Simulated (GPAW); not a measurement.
# Calculated records

**Ballistic transport through a carbon nanotube (4, 4); one C replaced by P, cheap and dear**

The cell holds 192 atoms: 191 C and 1 P. Cell: a = 13.424 Å, b = 13.424 Å, c = 29.514 Å, α = 90.0°, β = 90.0°, γ = 90.0°. Regions: left lead, 80 atoms (80 C); channel, 32 atoms (31 C and 1 P); right lead, 80 atoms (80 C). Vacuum lies along a and b. The structure is stacked along c, and the current runs across the ab planes.

* method: GPAW LCAO, PAW setups; Landauer transmission from Green's functions with principal layers (ASE), zero bias (and 1 further level or step)
* program: GPAW 26.7.0
* settings of one run: szp(dzp) basis, PBE, grid spacing 0.2 Å, smearing width 0.1 eV, energies (-2, 2, 0.05) eV, broadening 0.0001 eV, 1×1×3 SCF mesh, 15 k-points along the leads, period 7.37854 Å, temperature 500 K, bias (0.1, 0.2, 0.5, 1, 1.5, 2) V, repeats 2
* cost: 4 runs, 2.1 h in all on 1 thread of Arm Neoverse V1, shared host (the runs of this entry)
* notes: The geometry was built from estimated bond lengths and not relaxed, so the numbers describe this model structure. The run had no spin polarisation, so a magnetic state, which chains and small molecules with open shells often have, wasn’t tested. The currents use the zero-bias T(E) throughout, which holds only while the bias is small against the distance to the nearest feature.
* conductance: 1.93 G₀
* transmission at the Fermi level, mean of the spins: 1.93
* thermopower: about 0 (under 1.5 μV/K)

In the szp basis the junction conducts 1.93 G₀ at 500 K, with T = 1.93 a spin at the Fermi level; the sz basis reaches that conductance within 10 %. At the Fermi level two eigenchannels carry the current (0.97 and 0.96).

[Hosts, paths, dates, database ids (printed as entryN), source tags and the programs' standing remarks are cut or masked in the printed files.]
